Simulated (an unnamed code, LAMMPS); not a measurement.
# A ladder of settings on liquid dimethyl carbonate at 300 K (108 atoms), part 3 of 4

One fixed geometry of liquid dimethyl carbonate at 300 K (108 atoms) is solved on a ladder of settings. A setting counts as converged where the r.m.s. difference of forces stays under 1 % of the r.m.s. force.

unnamed code; Kohn-Sham DFT, PBE+D4, PAW (set soft_2), plane waves.

The cell: 27 C, 27 O and 54 H. The network of contacts between molecules at the start is that of the classical potential that made the cell. The density was typed from a rule of thumb and may lie off the real one at this temperature. Only the Γ point is sampled in the main run, in a cell whose shortest periodic width is 11 Å.

So far. Step 9 (Cutoff 300 eV): Forces differ from the reference by 119 meV/Å r.m.s., 14 % of their size, far over a tolerance of 1 %; the energy by +167 meV/atom, the pressure by +1.00 GPa and the gap by -0.016 eV. The setting is coarser than the default on purpose. Step 10 (Accuracy high): Forces differ from the reference by 0.01 meV/Å r.m.s., 0.0012 % of their size, well within a tolerance of 1 %.

### 11. RPW86 exchange with PBE correlation+rVV10

The model changes to rPW86 exchange with PBE correlation+rVV10: the semilocal functional is swapped along with the treatment of dispersion, so the differences belong to both.

This step: Kohn-Sham DFT, rPW86 exchange with PBE correlation+rVV10, PAW (set soft_2), plane waves (unnamed code).

input.yaml

```yaml
crystal:
  lattice:
    - [10.78542, 0.0, 0.0]
    - [0.0, 10.78542, 0.0]
    - [0.0, 0.0, 10.78542]
  atoms:
    [... the 108 atom lines of step 3 ...]
kpoints:
  mp_grid: { grid: [1, 1, 1] }
hamiltonian:
  xc: { exchange: rpw86, correlation: pbe }
  dispersion: rvv10
scf:
  occupations: { method: fixed }
output:
  forces: true
  stress: true
  populations: true
  dos:
    method: { smearing: { sigma: 0.08 } }
    de: 0.1
    projected: { site_lists: { C: [C], H: [H], O: [O] } }
  eigenvalues: true
```

Command:

```sh
$ dft run input.yaml --threads 4 --pin off --max-ram 8192MiB --backend cpu --events-out ev --progress --plain --runs-dir out
```

Numbers of over 12 decimals in the logs are rounded to 6 here.

The log of the run:

```text
[...]
Crystal: 108 atoms, lattice volume = 1254.617 Å³
Basis set: ecut = 420 eV, 24405 PW (Γ), exchange–correlation on 162×162×162 points (8 copies of the dense FFT grid, shifted against one another)
Bands: 270, of which v1, the nominal top of the filled ones, is band 162 counted from 1 (161 counted from 0)
Symmetry: 1 space group operations
[...]
k-points: 1
[... 4 lines on functional and potentials left out ...]
rVV10 density: all electrons in the spheres
[...]
SCF iter   1: F=—  HF=-23164.264728 eV  |F-HF|=—  |Δ(HF+E_count)|=         —  Δρ=7.68e-3  dr2=4.53e-1  ethr=1.77e-3  ⟨swp⟩=5.0  Hψ=933  notcnv=0  defer=105
[...]
SCF iter   9: F=—  HF=-23164.139852 eV  |F-HF|=—  |Δ(HF+E_count)|=   8.87e-7  Δρ=4.17e-6  dr2=2.42e-7  ethr=1.09e-9  ⟨swp⟩=2.0  Hψ=327  notcnv=0  defer=103
SCF iter  10: F=-23164.139852 eV  HF=-23164.139852 eV  |F-HF|=3.53e-8  |Δ(HF+E_count)|=   3.69e-7  Δρ=2.32e-6  dr2=6.57e-8  ethr=3.09e-11  ⟨swp⟩=17.0  Hψ=1866  notcnv=0
SCF 1 converged in 10 iterations: F = -23164.139852 eV  dr2 = 6.57e-8
[...]
SCF converged after 10 iterations
Free energy (F): -23164.139852 eV
[...]
Internal energy: -23164.139852 eV  (E = F + TS)
E sigma→0 (E₀):  -23164.139852 eV
Fermi energy:    -1.872321 eV
[...]
Σ components = -23164.139852   (vs F -23164.139852, Δ=0.00e0)
--- Forces (eV/Å), atoms counted from 1 ---
  atom   1  C      2.22835660     0.24109576     0.44768754
  atom   2  O     -0.16018137     0.88153566     0.19645834
  atom   3  C     -0.09651614     0.02565113    -0.64813334
  atom   4  O      0.28650603     0.27901884    -0.02428323
[...]
atom 108  H      0.00387043    -0.69036985     0.92059314
  max |Σ_I F_I| component: 2.12e-4 eV/Å
--- Stress (GPa, compression-positive) ---
        1.982568       0.362753      -0.244762
        0.362744       0.553628       0.858845
       -0.244760       0.858841       1.795501
  P = ⅓ Tr σ = 1.4439 GPa (14.439 kbar)
--- Band table (eV) ---
[...]
--- Löwdin populations: 108 sites ---
  site symbol       q [e]
     0      C      4.1989
     1      O      6.2532
     2      C      3.3214
[...]
107      H      0.8233
  spilling = 0.013841 (of n_electrons = 324.000000)
```

The job ended after 20 s (4 threads of Arm Neoverse V2, shared host; peak memory 1.6 GiB).

Keys that differ from the reference: hamiltonian.dispersion = "rvv10", hamiltonian.xc removed, hamiltonian.xc.correlation = "pbe" and hamiltonian.xc.exchange = "rpw86".

Forces differ from the reference by 126 meV/Å r.m.s., 14 % of their size; the pressure by +0.57 GPa and the gap by -0.24 eV. It took 20 s and 10 cycles; the reference's time can't be set against it, since the two runs asked for unlike analyses.

### 12. Charge +1 (smearing 0.025 eV, spin polarised)

One electron is taken out with the atoms held, which probes the frontier levels; spin is allowed. Besides, the occupations change to fermi-dirac smearing of 0.025 eV.

This step: Kohn-Sham DFT, PBE+D4, PAW (set soft_2), plane waves (unnamed code).

input.yaml, the sections that differ from step 11:

```yaml
total_charge: 1
hamiltonian:
  xc: pbe
  dispersion: d4
scf:
  occupations: { method: fermi_dirac, width: 0.025 }
  lower_state_search: "off"
output:
  forces: true
  stress: true
  populations: intrinsic
  dos:
    method: { smearing: { sigma: 0.1 } }
    de: 0.1
    projected: { site_lists: { C: [C], H: [H], O: [O] } }
  eigenvalues: true
  write_density: true
  write_potential: true
  volumetric_format: npy
magnetization:
  spin_polarized: true
# crystal, kpoints: as in step 11
```

The log of the run:

```text
[...]
Crystal: 108 atoms, lattice volume = 1254.617 Å³
Basis set: ecut = 420 eV, 24405 PW (Γ), exchange–correlation on 150×150×150 points (8 copies of the dense FFT grid, shifted against one another)
Bands: 270, of which v1, the nominal top of the filled ones, is band 162 counted from 1 (161 counted from 0)
Symmetry: 1 space group operations
[...]
k-points: 1
[...]
SCF iter   1: F=—  HF=-23002.495958 eV  |F-HF|=—  |Δ(HF+E_count)|=         —  Δρ=5.75e-2 (↑5.75e-2 ↓5.75e-2)  dr2=1.72e2  dr2_m=0.00e0  M=0.000 μB ∫|m|=0.000 μB  β_m=0.30  ethr=3.10e-3  ⟨swp⟩=6.0  Hψ=1221  notcnv=0  defer=11
[...]
spin=Collinear: Resta preconditioning applied to the charge; magnetization (m = ρ↑ − ρ↓) channel mixes plain (no charge-response kernel on spin).
SCF iter   2: F=—  HF=-22965.120841 eV  |F-HF|=—  |Δ(HF+E_count)|=    3.74e1  Δρ=3.64e-2 (↑3.64e-2 ↓3.64e-2)  dr2=6.16e1  dr2_m=0.00e0  M=0.000 μB ∫|m|=0.000 μB  β_m=0.46  ethr=3.10e-3  ⟨swp⟩=3.0  Hψ=466  notcnv=0  defer=103
SCF iter   3: F=—  HF=-22951.956371 eV  |F-HF|=—  |Δ(HF+E_count)|=    1.32e1  Δρ=2.36e-2 (↑2.36e-2 ↓2.36e-2)  dr2=2.83e1  dr2_m=0.00e0  M=0.000 μB ∫|m|=0.000 μB  β_m=0.41  ethr=3.10e-3  ⟨swp⟩=3.0  Hψ=608  notcnv=0  defer=101
[...]
SCF iter  44: F=-22944.345785 eV  HF=-22944.345785 eV  |F-HF|=1.19e-8  |Δ(HF+E_count)|=   1.11e-9  Δρ=8.74e-7 (↑2.10e-7 ↓8.74e-7)  dr2=1.40e-8  dr2_m=2.51e-9  M=0.954 μB ∫|m|=1.052 μB  β_m=0.28  ethr=2.78e-12  ⟨swp⟩=5.0  Hψ=2133  notcnv=0
SCF iter  45: F=-22944.345785 eV  HF=-22944.345785 eV  |F-HF|=1.23e-9  |Δ(HF+E_count)|=  2.91e-10  Δρ=2.69e-7 (↑1.09e-7 ↓2.69e-7)  dr2=1.46e-9  dr2_m=2.38e-10  M=0.954 μB ∫|m|=1.052 μB  ethr=2.78e-12  ⟨swp⟩=5.0  Hψ=2122  notcnv=0
SCF 1 converged in 45 iterations: F = -22944.345785 eV  dr2 = 1.46e-9
[...]
SCF converged after 45 iterations
Magnetization: 0.9536 μB (161.9768 up, 161.0232 down)
Absolute magnetization: 1.0530 μB (∫|ρ↑−ρ↓|, with the PAW one-centre terms)
[...]
Per-site moments (μB) at R_I (Å): [(0.00061208, 0.430343), (0.026420, 0.556352), (-0.00234466, 0.505621), (0.036089, 0.505621), (0.011394, 0.566128), [...]
Free energy (F): -22944.345785 eV
[...]
Internal energy: -22944.289910 eV  (E = F + TS)
E sigma→0 (E₀):  -22944.317848 eV
Entropy (-TS):   -0.055875 eV (-0.517 meV/atom)
Fermi energy:    -2.174734 eV
[...]
Σ components = -22944.345785   (vs F -22944.345785, Δ=0.00e0)
--- Forces (eV/Å), atoms counted from 1 ---
  atom   1  C      2.25253555     0.45958992     0.32856885
  atom   2  O     -0.43143149     0.68036536     0.26705251
  atom   3  C     -0.07273509     0.31367032    -0.81822356
  atom   4  O      0.53834199     0.42313329    -0.08855951
[...]
atom 108  H     -0.00616332    -0.69107495     0.92420825
  max |Σ_I F_I| component: 2.31e-5 eV/Å
--- Stress (GPa, compression-positive) ---
        1.315598       0.342666      -0.157591
        0.342664       0.176476       0.865549
       -0.157591       0.865548       1.633274
  P = ⅓ Tr σ = 1.0418 GPa (10.418 kbar)
--- Band table (eV) ---
[...]
--- intrinsic populations: 108 sites ---
  site symbol       q [e]    m [muB]
     0      C      4.2979     0.0027
     1      O      6.2843     0.0408
     2      C      3.3629    -0.0079
[...]
107      H      0.8280     0.0015
  spilling = 0.000000 (of n_electrons = 323.000000)
```

The job ended after 52 s (4 threads; peak memory 2 GiB).

The program notes that spin was on with no starting moments.

Keys that differ from the reference: magnetization.spin_polarized = true, scf.lower_state_search = "off", scf.occupations.method = "fermi_dirac", scf.occupations.width = 0.025 and total_charge = 1.

Forces differ from the reference by 107 meV/Å r.m.s., 12 % of their size. It took 3.9 times the reference's time (shared host, so rough). The charged cell sits on a uniform background, and 6 levels, counted over both spins, are partly filled, with a moment of 0.95 μB; smearing, self-interaction or a start without moments can each leave the charge so.

Numbers from this run:

| Quantity | Value |
| --- | --- |
| free energy | -22944.3458 eV |
| free energy per atom | -212.4476 eV/atom |
| SCF cycles | 45 |
| pressure | 1.042 GPa |
| r.m.s. force component | 0.8563 eV/Å |
| longest force | 3.348 eV/Å |
| Fermi energy | -2.175 eV |
| levels partly filled by over 2 per cent | 6 |
| total moment | 0.9536 μB |
| absolute moment | 1.053 μB |

Length of the force by element and coordination:

```csv
element,coordination,atoms,mean length of the force (eV/Å),spread,least,most
C,all,27,1.90,0.807,0.537,3.35
C,3,9,1.70,0.762,0.537,3.07
C,4,18,2.01,0.809,0.578,3.35
H,all,54,0.931,0.487,0.112,2.26
O,all,27,1.36,0.681,0.312,2.77
O,1,9,1.35,0.67,0.591,2.58
O,2,18,1.37,0.686,0.312,2.77
```

Intrinsic-atomic-orbital charges by element and coordination:

```csv
element,coordination,atoms,mean charge (e),spread,least,most
C,all,27,0.0168,0.453,-0.329,0.667
C,3,9,0.657,0.0088,0.637,0.667
C,4,18,-0.303,0.0157,-0.329,-0.268
H,all,54,0.190,0.0147,0.164,0.218
O,all,27,-0.359,0.0751,-0.487,-0.283
O,1,9,-0.464,0.011,-0.487,-0.447
O,2,18,-0.306,0.0122,-0.323,-0.283
```

Magnetic moments by element and coordination:

```csv
element,coordination,atoms,mean moment (μB),spread,least,most
C,all,27,-1.0e-4,0.0013,-0.0029,0.003
C,3,9,-0.0016,8.0e-4,-0.0029,-4.0e-4
C,4,18,6.0e-4,7.0e-4,1.0e-4,0.003
H,all,54,9.0e-4,0.0014,0,0.0089
O,all,27,0.0184,0.0162,0.0033,0.0687
O,1,9,0.0268,0.0146,0.0041,0.0468
O,2,18,0.0141,0.0153,0.0033,0.0687
```

States in the cell by windows of 1 eV, zero at the Fermi level; the larger projections on atomic orbitals stand beside the total:

```csv
from (eV),to (eV),total up,total down,O p,C p,H s,O s,C s
-18,-13,0.0,0.0,0.0,0.0,0.0,0.0,0.0
-13,-12,2.5,2.3,1.8,0.3,0.8,0.0,1.8
-12,-11,6.5,6.7,4.9,0.9,2.1,0.1,5.1
-11,-10,7.6,7.5,2.6,1.0,4.4,0.7,6.2
-10,-9,1.4,1.5,0.5,0.2,0.8,0.1,1.2
-9,-8,0.0,0.0,0.0,0.0,0.0,0.0,0.0
-8,-7,9.3,9.1,4.6,4.5,3.7,2.2,3.1
-7,-6,10.1,10.1,9.1,7.5,1.6,1.2,0.4
-6,-5,16.7,16.8,17.4,9.3,2.2,3.5,0.4
-5,-4,14.0,13.6,9.6,11.6,5.2,0.6,0.2
-4,-3,13.3,13.6,11.1,10.1,4.2,1.0,0.2
-3,-2,16.1,15.9,9.4,13.9,7.4,0.9,0.1
-2,-1,11.0,11.1,9.4,6.2,4.8,1.1,0.1
-1,0,26.3,24.9,41.8,3.8,4.9,0.1,0.1
0,1,0.2,2.0,1.9,0.1,0.1,0.0,0.0
1,5,0.0,0.0,0.0,0.0,0.0,0.0,0.0
```

Between -23 and -18 eV lie 54 more states.

The levels nearest the highest filled one (over half full), pooled over k-points and spins:

```csv
level less the highest filled one (eV),occupation
-0.0949,0.979
-0.091,0.976
-0.0745,0.954
-0.054,0.901
-0.0216,0.713
0,0.512
5.64,0
5.66,0
5.72,0
5.73,0
5.84,0
5.85,0
```

Spin density in the ab plane at fractional z = 0.251, with atoms of H and O and C within 0.2 Å of it.

Ten even steps from '_' (-0.09 × 1e-2 e/Å³) to '@' (1.07 × 1e-2 e/Å³), each cell a mean:
```
__________________________________......______..____________
________________________________....--::..__......__________
__________....__________________..--**++..__....____________
____________________........____..::----..________....______
____________________..++**::________....________....________
__________..::--..__::##@@++::..________....________________
________..**##**--____..++@@==..________....________________
________..++**....______..::::..________..__________________
__________....______________________________________________
__________________..----..__________________________________
__________________::**--..__....____________________________
__________________..::..____....____________________________
____________________________....____________________________
____________________________________________________________
____________________________________________________________
____________________________________________________________
____________________________________________________________
____________________________________________________________
________________......______..______________________________
________________........____....____________________________
________________........______....______________....________
__________________....____........__________________________
__________________________....______________________________
____________________________________________________________
```
Columns run along a (10.8 Å), rows up along b (10.8 Å). Atoms in or near the plane, at fractional coordinates: H at (0.69, 0.73), H at (0.62, 0.89), H at (0.97, 0.18), O at (0.34, 0.56), C at (0.33, 0.68), O at (0.22, 0.72), C at (0.50, 0.16), H at (0.47, 0.06).

Electrostatic potential energy in the ab plane at fractional z = 0.251, with atoms of H and O and C within 0.2 Å of it. With pseudopotentials it is smooth inside the atoms' cores, unlike the true potential.

Values in eV, 13 rows by 16 columns, each cell a mean:
```
  4   4   2   2   4   5   5   4   4   1   1   4   4   5   5   4
  4   2 -11 -19   1   5   5   5   4 -10 -13   0   2   4   5   5
  4   2 -10 -24  -3   0 -15  -6   5   3  -6  -6   2   5   5   5
  4   4  -9 -40 -29 -32 -34 -12   5   4  -9 -16   3   5   5   5
  5   5   4  -9 -15 -35 -12   2   3   3   3   3   4   4   5   4
  5   5   6   5  -6 -39 -23 -22  -7   3   4   4   3   4   5   5
  5   5   5   6   4  -8  -7 -24  -8   3   5   4   3   4   5   5
  5   5   5   5   5   5   4   3   3   4   5   5   4   5   5   5
  5   5   5   5   5   5   4   4   4   5   5   5   5   5   5   5
  4   5   5   6   5   5   3   1   1   4   4   5   5   5   4   2
 -3   4   5   6   6   5   1 -24 -30  -2   3   5   5   4   1 -23
  1   4   5   6   6   5   2 -23 -19   0   4   5   5   3   1  -3
  2   3   4   5   5   5   3 -15  -1   4   5   5   5   4   4   3
```
Columns run along a (10.8 Å; values clipped at the 3rd and 97th percentile), rows up along b (10.8 Å). Atoms in or near the plane, at fractional coordinates: H at (0.69, 0.73), H at (0.62, 0.89), H at (0.97, 0.18), O at (0.34, 0.56), C at (0.33, 0.68), O at (0.22, 0.72), C at (0.50, 0.16), H at (0.47, 0.06).

Runs without a result: support functions high (refused); support functions high (refused).

### 13. All settings compared

Differences are against the plane-wave reference (Kohn-Sham DFT, PBE+D4, PAW (set soft_2), plane waves), whose r.m.s. force component is 0.870 eV/Å. Energies are set beside the reference only for runs with its functional, potentials and electron count. The program adds a Pulay correction for the finite basis to its stress, so pressure follows the cutoff otherwise than in a code without one. Times are for 4 threads of Arm Neoverse V2, shared host. The reference's time includes grids, which some other runs skip.

```csv
run,"Δ force, r.m.s. (meV/Å)",share of r.m.s. force (%),Δ energy (meV/atom),Δ pressure (GPa),Δ gap (eV),cycles,time,host memory (GiB)
reference,-,-,-,-,-,10,13 s,1.3
k-mesh 2×2×2,1.19,0.137,-0.153,6.0e-4,3.0e-4,10,93 s,6.6
cutoff 500 eV,4.20,0.482,-3.31,-0.0185,6.0e-4,10,14 s,1.6
support functions low,6.26,0.719,-4.79,-0.0337,3.0e-4,12,77 s,2.2
cutoff 300 eV,119,13.7,167,0.997,-0.0164,10,8.2 s,0.89
accuracy high,0.01,0.0012,0,0,0,12,14 s,1.5
rPW86 exchange with PBE correlation+rVV10,126,14.4,-,0.566,-0.240,10,20 s,1.6
"charge +1 (smearing 0.025 eV, spin polarised)",107,12.3,-,-,-,45,52 s,2.0
```

(Continued in part 4 of 4.)

[Logs are printed without paths, hosts, clocks, repeated set-up lines and the standing remarks that a program may print on its own settings, such as how far it seeks lower states.]

[Hosts, paths, dates, database ids (printed as entryN), source tags and the programs' standing remarks are cut or masked in the printed files.]
